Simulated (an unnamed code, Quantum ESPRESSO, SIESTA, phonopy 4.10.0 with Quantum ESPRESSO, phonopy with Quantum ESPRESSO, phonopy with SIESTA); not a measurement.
**NaBe3 (Fm-3m): what a setting does to phonons from forces**

Which setting is enough for the force constants of NaBe3 (Fm-3m)?

Method: DFT PBEsol, plane waves, GBRV ultrasoft pseudopotentials (first level), in Quantum ESPRESSO 7.5.

The structure was built from a prototype and need not be the compound's stable phase.

## Step 1: Set-up

The structure is cubic, space group Fm-3m (No. 225). Conventional cell: a = 6.164 Å, b = 6.164 Å, c = 6.164 Å, α = 90.00°, β = 90.00°, γ = 90.00°. Na has 8 Be at 2.67 Å nearest. Nearest to Be lie 8 Be at 2.67 Å. Be has 4 Be at 2.67 Å and 4 Na at 2.67 Å nearest. Farther neighbours are not listed.

## Step 2: A first look

A cheap run with smearing and empty bands tells whether the crystal has a gap, which sets the smearing width and the k meshes later on.

This step: DFT PBEsol, scalar-relativistic, plane waves, PAW; PAW set soft_1 (unnamed code).

input.yaml reads:

```yaml
crystal:
  lattice:
    - [-3.08217309, 0.0, 3.08217309]
    - [0.0, 3.08217309, 3.08217309]
    - [-3.08217309, 3.08217309, 0.0]
  atoms:
    - { symbol: Na, position: [0.0, 0.0, 0.0] }
    - { symbol: Be, position: [0.5, 0.5, 0.5] }
    - { symbol: Be, position: [0.75, 0.75, 0.75] }
    - { symbol: Be, position: [0.25, 0.25, 0.25] }
kpoints:
  mp_grid: { grid: [6, 6, 6] }
hamiltonian:
  xc: pbesol
  pseudopotentials: { kind: paw, paw: { folder: soft_1 }, xc_functional: pbe }
scf:
  occupations: { method: gaussian, width: 0.1 }
output:
  forces: true
  stress: true
  eigenvalues: true
```

Run with:

```
> dft run input.yaml --threads 2 --pin off --max-ram 5120MiB --backend cpu --events-out ev --progress --plain --runs-dir out
```

Numbers of over 12 decimals in the logs are rounded to 6 here.

The program printed:

```text
Engine: dft, aarch64-unknown-linux-gnu
Pseudopotentials: kind: paw
Pseudopotential: Na, paw, valence charge 9, recommended cutoff 420 eV (normal), soft_1/Na.paw
Pseudopotential: Be, paw, valence charge 2, recommended cutoff 420 eV (normal), soft_1/Be.paw
Functional definition: PBEsol
  exchange = pbesol_x
  correlation = pbesol_c
Crystal: 4 atoms, lattice volume = 58.560 Å³
Basis set: ecut = 420 eV, 1139 PW (Γ), exchange–correlation on 60×60×60 points (8 copies of the dense FFT grid, shifted against one another)
Bands: 12, of which v1, the nominal top of the filled ones, is band 8 counted from 1 (7 counted from 0)
Symmetry: 48 space group operations
Space group: Fm-3m (ITA 225), of the structure as read, at distance tolerance 3.9e-5 Å
k-points: 16 of 216
Non-local potential: Na, projectors of the file, l = 0: 3, l = 1: 2, l = 2: 1
Non-local potential: Be, projectors of the file, l = 0: 2, l = 1: 2, l = 2: 1
[...]
E_smearing   = -0.007608  (= −TS)
  E_closure    = -0.000000  (closes the sum)
  Σ components = -1743.465156   (vs F -1743.465156, Δ=0.00e0)
--- Forces (eV/Å), atoms counted from 1 ---
  atom   1  Na     0.00000000    -0.00000000     0.00000000
  atom   2  Be    -0.00000000    -0.00000000     0.00000000
  atom   3  Be     0.00000000    -0.00000000    -0.00000000
  atom   4  Be     0.00000000    -0.00000000     0.00000000
  max |Σ_I F_I| component: 1.39e-17 eV/Å
--- Stress (GPa, compression-positive) ---
       -9.762391      -0.000000      -0.000000
        0.000000      -9.762391       0.000000
        0.000000      -0.000000      -9.762391
  P = ⅓ Tr σ = -9.7624 GPa (-97.624 kbar)
--- Band table (eV; the first three rows and the last of 16) ---
  k-point 0: bands = [... 4 lower, -3.2287, 5.2921, 5.2921, 5.2921, 6.3810, 6.3810, 6.3810, 7.8201]
  k-point 1: bands = [... 4 lower, -2.9425, 3.3982, 4.8938, 4.8938, 6.7040, 6.7040, 6.9157, 8.5885]
  k-point 2: bands = [... 4 lower, -2.0975, 1.1691, 4.5152, 4.5152, 6.4027, 6.4027, 6.8812, 8.6687]
  k-point 15: bands = [... 4 lower, 0.3638, 0.3828, 1.3575, 1.8932, 5.6354, 7.8595, 8.4845, 10.6709]
[key lines of the parts left out:]
SCF converged after 6 iterations
Free energy (F): -1743.465156 eV
Fermi energy:    3.902651 eV
```

Wall time 0.58 s (2 threads of Arm Neoverse V1, shared host); peak memory 0.27 GiB.

Worked out from the results:

```
pressure          : -9.762 GPa
volume per atom   : 14.64 Å³
gap on the k-mesh : 0 eV
```

No gap opens on this mesh, so smearing is kept; the start stands at -9.8 GPa.

## Step 3: The level's own cell, Quantum ESPRESSO PBEsol

A level has its own equilibrium cell, which is sought here; levels that aren't relaxed below take the first one's cell. Plane waves with GBRV ultrasoft potentials: the basis doesn't move with the atoms and converges with the cutoff.

This step: DFT PBEsol, plane waves, GBRV ultrasoft pseudopotentials (Quantum ESPRESSO 7.5).

relax.py reads:

```python
import os
import numpy as np
from ase.io import read, write
from ase.calculators.espresso import Espresso, EspressoProfile
from ase.constraints import FixSymmetry
from ase.optimize import BFGS
from ase.filters import FrechetCellFilter

def calculator(label):
    return Espresso(profile=EspressoProfile(command='mpirun -n 2 pw.x -nk 2', pseudo_dir=os.path.abspath('pseudo')), directory=label,
                    pseudopotentials={'Na': 'Na.upf', 'Be': 'Be.upf'}, kpts=(12, 12, 12),
                    input_data=dict(ecutwfc=61.0, ecutrho=366.0, occupations='smearing', smearing='fd', degauss=0.00735, conv_thr=1e-10,
                                    mixing_beta=0.7, electron_maxstep=200, tprnfor=True, tstress=True))

atoms = read('POSCAR')
atoms.set_constraint(FixSymmetry(atoms, symprec=1e-3))
atoms.calc = calculator('relax')
opt = BFGS(FrechetCellFilter(atoms), trajectory='relax.traj')
if not opt.run(fmax=0.002, steps=80):
    raise RuntimeError('relaxation not converged')
print('cell', atoms.cell.cellpar().round(4), 'volume per atom', round(atoms.get_volume() / len(atoms), 4))
```

POSCAR reads:

```
Na Be
 1.0000000000000000
    -3.0821730899999999    0.0000000000000000    3.0821730899999999
     0.0000000000000000    3.0821730899999999    3.0821730899999999
    -3.0821730899999999    3.0821730899999999    0.0000000000000000
 Na  Be 
   1   3
Direct
 -0.0000000000000000  0.0000000000000000 -0.0000000000000000
  0.5000000000000000  0.5000000000000000  0.5000000000000000
  0.7500000000000000  0.7500000000000000  0.7500000000000000
  0.2500000000000000  0.2500000000000000  0.2500000000000000
```

Run with:

```
> python relax.py
```

The program printed:

```text
[clock times left out]
Step          Energy          fmax
BFGS:    0    -2438.283880        0.878356
BFGS:    1    -2438.316342        0.847332
BFGS:    2    -2438.657862        0.263422
BFGS:    3    -2438.686237        0.058472
BFGS:    4    -2438.687640        0.002798
BFGS:    5    -2438.687641        0.000022
cell [ 4.0569  4.0569  4.0569 60.     60.     60.    ] volume per atom 11.8036
```

Step by step:

| step | energy less that of the first step (eV) | volume (Å³) |
| --- | --- | --- |
| 1 | 0.0000 | 58.56 |
| 2 | -0.0325 | 58.01 |
| 3 | -0.3740 | 49.93 |
| 4 | -0.4024 | 46.66 |
| 5 | -0.4038 | 47.24 |
| 6 | -0.4038 | 47.21 |

| conventional cell, symmetrised | before | after | change |
| --- | --- | --- | --- |
| a (Å) | 6.164 | 5.737 | -6.9 % |
| b (Å) | 6.164 | 5.737 | -6.9 % |
| c (Å) | 6.164 | 5.737 | -6.9 % |
| volume (Å³/atom) | 14.64 | 11.80 | -19.4 % |

Final coordinates:

```
CELL_PARAMETERS angstrom
-2.86868 0.00000 2.86868
0.00000 2.86868 2.86868
-2.86868 2.86868 0.00000
ATOMIC_POSITIONS crystal
Na 0.00000 0.00000 0.00000
Be 0.50000 0.50000 0.50000
Be 0.75000 0.75000 0.75000
Be 0.25000 0.25000 0.25000
```

Worked out from the results:

```yaml
volume_per_atom: 11.80 Å³
```

The cutoff is raised for this step, since the stress converges more slowly than the forces and a low one would shrink the cell.

## Step 4: Forces on displaced atoms, Quantum ESPRESSO PBEsol (own cell)

At the zone centre all cells move alike, so single atoms of the unit cell are moved, by 0.02 Å along the few directions that symmetry leaves unlike. A plane-wave run of another program serves as the yardstick of the series.

forces.py reads:

```python
import os
import numpy as np
from ase.io import read, write
from ase.calculators.espresso import Espresso, EspressoProfile
from glob import glob

def calculator(label):
    return Espresso(profile=EspressoProfile(command='mpirun -n 2 pw.x -nk 2', pseudo_dir=os.path.abspath('pseudo')), directory=label,
                    pseudopotentials={'Na': 'Na.upf', 'Be': 'Be.upf'}, kpts=(12, 12, 12),
                    input_data=dict(ecutwfc=45.0, ecutrho=270.0, occupations='smearing', smearing='fd', degauss=0.00735, conv_thr=1e-10,
                                    mixing_beta=0.7, electron_maxstep=200, tprnfor=True, tstress=False))

forces = []
for name in sorted(glob('POSCAR-*')):
    atoms = read(name, format='vasp')
    atoms.calc = calculator(name.replace('POSCAR', 'disp'))
    forces.append(atoms.get_forces())
    print(name, 'energy', round(atoms.get_potential_energy(), 6), 'eV  largest force', round(float(abs(forces[-1]).max()), 5), 'eV/A', flush=True)
np.save('forces.npy', np.array(forces))
```

POSCAR reads:

```
Na Be
 1.0000000000000000
    -2.8686786000000004    0.0000000000000000    2.8686786000000004
     0.0000000000000000    2.8686786000000004    2.8686786000000000
    -2.8686786000000004    2.8686786000000004    0.0000000000000000
 Na  Be 
   1   3
Direct
 -0.0000000000000000  0.0000000000000000 -0.0000000000000000
  0.4999999999999999  0.4999999999999999  0.5000000000000001
  0.7500000000000000  0.7500000000000000  0.7500000000000000
  0.2500000000000000  0.2500000000000000  0.2500000000000001
```

displace.py reads:

```python
import phonopy
from phonopy.interface.calculator import read_crystal_structure, write_supercells_with_displacements

cell, info = read_crystal_structure('POSCAR', interface_mode='vasp')
ph = phonopy.Phonopy(cell, supercell_matrix=[1, 1, 1], primitive_matrix='P')
ph.generate_displacements(distance=0.02)
write_supercells_with_displacements('vasp', ph.supercell, ph.supercells_with_displacements)
ph.save('phonopy_disp.yaml')
print(len(ph.supercells_with_displacements), 'displaced supercells of', len(ph.supercell), 'atoms')
```

Run with:

```
> python displace.py
> python forces.py
```

The program printed:

```text
POSCAR-001 energy -2438.683977 eV  largest force 0.10458 eV/A
POSCAR-002 energy -2438.68478 eV  largest force 0.04781 eV/A
POSCAR-003 energy -2438.684938 eV  largest force 0.04224 eV/A
```

The largest force components lie between 0.042 and 0.10 eV/Å. The forces are taken at 45 Ry, well under the cutoff of the relaxation, so they carry a larger basis error.

## Step 5: From forces to phonons, Quantum ESPRESSO PBEsol (own cell)

Forces over shifts give the constants, symmetry fills in the rest, and the drift of the forces is removed so that the acoustic modes vanish at Γ.

phonons.py reads:

```python
import numpy as np
import phonopy

ph = phonopy.load('phonopy_disp.yaml', produce_fc=False, is_nac=False)
f = np.load('forces.npy')
ph.forces = f - f.mean(axis=1, keepdims=True)
ph.produce_force_constants()
ph.symmetrize_force_constants()
ph.run_qpoints([[0, 0, 0]])
print('THz', np.round(ph.qpoints.frequencies[0], 3))
ph.set_irreps([0, 0, 0], degeneracy_tolerance=0.05)
ph.show_irreps()
```

Run with:

```
> python phonons.py
```

The program printed:

```text
THz [ 0.     0.     0.     5.727  5.727  5.727 10.425 10.425 10.425 13.01
 13.01  13.01 ]

-------------------------------
  Irreducible representations
-------------------------------
q-point: [0. 0. 0.]
Point group: m-3m
Point group at q-point: m-3m

Original rotation matrices:

     1         2         3         4         5         6
 --------  --------  --------  --------  --------  --------
  1  0  0  -1  0  0   1  1  1  -1 -1 -1   0  1  0   0 -1  0
  0  1  0   0 -1  0   0  0 -1   0  0  1   1  0  0  -1  0  0
  0  0  1   0  0 -1  -1  0  0   1  0  0  -1 -1 -1   1  1  1

     7         8         9        10        11        12
 --------  --------  --------  --------  --------  --------
  0  0 -1   0  0  1   0  0  1   0  0 -1  -1  0  0   1  0  0
  1  1  1  -1 -1 -1  -1 -1 -1   1  1  1   0 -1  0   0  1  0
  0 -1  0   0  1  0   1  0  0  -1  0  0   1  1  1  -1 -1 -1

    13        14        15        16        17        18
 --------  --------  --------  --------  --------  --------
 -1 -1 -1   1  1  1   0 -1  0   0  1  0   0  0  1   0  0 -1
  0  0  1   0  0 -1  -1  0  0   1  0  0   0  1  0   0 -1  0
  0  1  0   0 -1  0   0  0 -1   0  0  1  -1 -1 -1   1  1  1

    19        20        21        22        23        24
 --------  --------  --------  --------  --------  --------
 -1  0  0   1  0  0  -1 -1 -1   1  1  1   0 -1  0   0  1  0
  0  0 -1   0  0  1   1  0  0  -1  0  0   1  1  1  -1 -1 -1
  0 -1  0   0  1  0   0  0  1   0  0 -1  -1  0  0   1  0  0

    25        26        27        28        29        30
 --------  --------  --------  --------  --------  --------
  1  0  0  -1  0  0   1  1  1  -1 -1 -1   0  1  0   0 -1  0
 -1 -1 -1   1  1  1   0 -1  0   0  1  0   0  0  1   0  0 -1
  0  1  0   0 -1  0   0  0 -1   0  0  1   1  0  0  -1  0  0

    31        32        33        34        35        36
 --------  --------  --------  --------  --------  --------
  0  0 -1   0  0  1  -1 -1 -1   1  1  1   0 -1  0   0  1  0
[...]
37        38        39        40        41        42
 --------  --------  --------  --------  --------  --------
[...]
43        44        45        46        47        48
 --------  --------  --------  --------  --------  --------
[...]
Transformation matrix:

-0.500  0.000 -0.500
 0.000  0.500  0.500
 0.500  0.500  0.000

Rotation matrices after transformation matrix:

     E         i        C4        S4       C4^2       sgh
 --------  --------  --------  --------  --------  --------
[...]
C4        S4       C4^2       sgh       C2        sgd
 --------  --------  --------  --------  --------  --------
[...]
C4^2       sgh       C2        sgd       C3        S6
 --------  --------  --------  --------  --------  --------
[...]
C2        sgd       C3        S6        C4        S4
 --------  --------  --------  --------  --------  --------
[...]
C3        S6        C2        sgd       C3        S6
 --------  --------  --------  --------  --------  --------
[...]
C4        S4        C3        S6        C4        S4
 --------  --------  --------  --------  --------  --------
[...]
0  1  0   0 -1  0   0  0  1   0  0 -1   0  0  1   0  0 -1
  1  0  0  -1  0  0   1  0  0  -1  0  0   0 -1  0   0  1  0

    C3        S6        C2        sgd       C3        S6
 --------  --------  --------  --------  --------  --------
  0 -1  0   0  1  0  -1  0  0   1  0  0   0 -1  0   0  1  0
  0  0  1   0  0 -1   0  0  1   0  0 -1   0  0 -1   0  0  1
 -1  0  0   1  0  0   0  1  0   0 -1  0   1  0  0  -1  0  0

    C2        sgd       C3        S6        C4        S4
 --------  --------  --------  --------  --------  --------
 -1  0  0   1  0  0   0  1  0   0 -1  0   1  0  0  -1  0  0
  0  0 -1   0  0  1   0  0 -1   0  0  1   0  0 -1   0  0  1
  0 -1  0   0  1  0  -1  0  0   1  0  0   0  1  0   0 -1  0

Character table:

  1 (  -0.000): T1u
    ( 3,   0.0) ( 3, 180.0) ( 1,   0.0) ( 1, 180.0) ( 1, 180.0) ( 1,   0.0)
    ( 1,   0.0) ( 1, 180.0) ( 1, 180.0) ( 1,   0.0) ( 1, 180.0) ( 1,   0.0)
    ( 1, 180.0) ( 1,   0.0) ( 1, 180.0) ( 1,   0.0) ( 0,   0.0) ( 0,   0.0)
    ( 1, 180.0) ( 1,   0.0) ( 0,   0.0) ( 0,   0.0) ( 1,   0.0) ( 1, 180.0)
    ( 0,   0.0) ( 0,   0.0) ( 1, 180.0) ( 1,   0.0) ( 0,   0.0) ( 0,   0.0)
    ( 1,   0.0) ( 1, 180.0) ( 0,   0.0) ( 0,   0.0) ( 1,   0.0) ( 1, 180.0)
    ( 0,   0.0) ( 0,   0.0) ( 1, 180.0) ( 1,   0.0) ( 0,   0.0) ( 0,   0.0)
    ( 1, 180.0) ( 1,   0.0) ( 0,   0.0) ( 0,   0.0) ( 1,   0.0) ( 1, 180.0)

  4 (   5.727): T2g
    ( 3,   0.0) ( 3,   0.0) ( 1, 180.0) ( 1, 180.0) ( 1, 180.0) ( 1, 180.0)
    ( 1, 180.0) ( 1, 180.0) ( 1, 180.0) ( 1, 180.0) ( 1,   0.0) ( 1,   0.0)
    ( 1, 180.0) ( 1, 180.0) ( 1,   0.0) ( 1,   0.0) ( 0,   0.0) ( 0,   0.0)
    ( 1,   0.0) ( 1,   0.0) ( 0,   0.0) ( 0,   0.0) ( 1, 180.0) ( 1, 180.0)
    ( 0,   0.0) ( 0,   0.0) ( 1,   0.0) ( 1,   0.0) ( 0,   0.0) ( 0,   0.0)
    ( 1, 180.0) ( 1, 180.0) ( 0,   0.0) ( 0,   0.0) ( 1, 180.0) ( 1, 180.0)
    ( 0,   0.0) ( 0,   0.0) ( 1,   0.0) ( 1,   0.0) ( 0,   0.0) ( 0,   0.0)
    ( 1,   0.0) ( 1,   0.0) ( 0,   0.0) ( 0,   0.0) ( 1, 180.0) ( 1, 180.0)

  7 (  10.425): T1u
[...]
10 (  13.010): T1u
    ( 3,   0.0) ( 3, 180.0) ( 1,   0.0) ( 1, 180.0) ( 1, 180.0) ( 1,   0.0)
    ( 1,   0.0) ( 1, 180.0) ( 1, 180.0) ( 1,   0.0) ( 1, 180.0) ( 1,   0.0)
    ( 1, 180.0) ( 1,   0.0) ( 1, 180.0) ( 1,   0.0) ( 0,   0.0) ( 0,   0.0)
    ( 1, 180.0) ( 1,   0.0) ( 0,   0.0) ( 0,   0.0) ( 1,   0.0) ( 1, 180.0)
    ( 0,   0.0) ( 0,   0.0) ( 1, 180.0) ( 1,   0.0) ( 0,   0.0) ( 0,   0.0)
    ( 1,   0.0) ( 1, 180.0) ( 0,   0.0) ( 0,   0.0) ( 1,   0.0) ( 1, 180.0)
    ( 0,   0.0) ( 0,   0.0) ( 1, 180.0) ( 1,   0.0) ( 0,   0.0) ( 0,   0.0)
    ( 1, 180.0) ( 1,   0.0) ( 0,   0.0) ( 0,   0.0) ( 1,   0.0) ( 1, 180.0)
```

Numbers from this step:

* highest optical zone-centre mode (no LO-TO term): 434.0 cm⁻¹
* lowest optical zone-centre mode: 191.0 cm⁻¹

No LO-TO term; unit eigenvectors of the mass-weighted matrix. The modes at Γ (shares of kinetic energy by element, %):

| mode | frequency (cm⁻¹) | symmetry | Na % | Be % |
| --- | --- | --- | --- | --- |
| 1 | 0.0 | T1u | 46 | 54 |
| 2 | 0.0 | T1u | 46 | 54 |
| 3 | 0.0 | T1u | 46 | 54 |
| 4 | 191.0 | T2g | 0 | 100 |
| 5 | 191.0 | T2g | 0 | 100 |
| 6 | 191.0 | T2g | 0 | 100 |
| 7 | 347.8 | T1u | 21 | 79 |
| 8 | 347.8 | T1u | 21 | 79 |
| 9 | 347.8 | T1u | 21 | 79 |
| 10 | 434.0 | T1u | 33 | 67 |
| 11 | 434.0 | T1u | 33 | 67 |
| 12 | 434.0 | T1u | 33 | 67 |

Displacements in mode 4 (191.0 cm⁻¹), the largest set to 1:
```
Na1  0.00  0.00  0.00
Be2  0.00  0.00  0.00
Be3  0.00  0.00  1.00
Be4  0.00  0.00 -1.00
```

Displacements in mode 8 (347.8 cm⁻¹), the largest set to 1:
```
Na1 -0.06  0.02 -0.33
Be2  0.18 -0.05  1.00
Be3 -0.01  0.00 -0.08
Be4 -0.01  0.00 -0.08
```

The lowest optical mode at Γ lies at 191 cm⁻¹.

## Step 6: Forces on displaced atoms, shift 0.02 Å

A small shift can drown in the noise of the forces and a large one picks up anharmonic terms, so the shift is scanned. Strictly confined atomic orbitals (DZP) keep the basis small; forces then carry an error of the basis and a ripple from the real-space grid.

This step: DFT PBEsol, numerical atomic orbitals (DZP), PseudoDojo norm-conserving pseudopotentials converted to PSML (SIESTA 5.4.2).

forces.py reads:

```python
import os
import numpy as np
from ase.io import read, write
from ase.units import Rydberg
from ase.calculators.siesta import Siesta
from ase.calculators.siesta.parameters import Species
from glob import glob

def calculator(label):
    return Siesta(label='siesta', directory=label, command='mpirun -n 2 siesta < PREFIX.fdf > PREFIX.out', xc='PBEsol', basis_set='DZP',
                  energy_shift=0.02 * Rydberg, mesh_cutoff=800 * Rydberg, spin='non-polarized', pseudo_path=os.path.abspath('pseudo'), symlink_pseudos=True,
                  species=[Species(symbol=e, basis_set='DZP', pseudopotential=e + '.psml') for e in ['Na', 'Be']],
                  fdf_arguments={'kgrid.MonkhorstPack': ['12 0 0 0.0', '0 12 0 0.0', '0 0 12 0.0'], 'SCF.DM.Tolerance': 1e-6, 'MaxSCFIterations': 200, 'SCF.MustConverge': True,
                                 'ElectronicTemperature': '0.1 eV', 'SCF.Mixer.Weight': 0.2, 'SCF.Mixer.History': 8, 'Diag.ParallelOverK': True, 'PAO.Polarization.NonPerturbative': True,
                                 'Grid.CellSampling': ['0.5 0.5 0.0', '0.5 0.0 0.5', '0.0 0.5 0.5']})

forces = []
for name in sorted(glob('POSCAR-*')):
    atoms = read(name, format='vasp')
    atoms.calc = calculator(name.replace('POSCAR', 'disp'))
    forces.append(atoms.get_forces())
    print(name, 'energy', round(atoms.get_potential_energy(), 6), 'eV  largest force', round(float(abs(forces[-1]).max()), 5), 'eV/A', flush=True)
np.save('forces.npy', np.array(forces))
```

POSCAR is that of step 4.

displace.py is that of step 4.

Run with:

```
> python displace.py
> python forces.py
```

The program printed:

```text
POSCAR-001 energy -2368.384936 eV  largest force 0.11816 eV/A
POSCAR-002 energy -2368.385831 eV  largest force 0.05537 eV/A
POSCAR-003 energy -2368.386107 eV  largest force 0.0458 eV/A
```

The largest force components lie between 0.046 and 0.12 eV/Å.

(Continued in part 2 of 3.)

[Host names and launcher messages were left out of these logs when they were recorded.]

[Logs are printed without paths, hosts, clocks, repeated set-up lines and the standing remarks that a program may print on its own settings, such as how far it seeks lower states.]

[Hosts, paths, dates, database ids (printed as entryN), source tags and the programs' standing remarks are cut or masked in the printed files.]
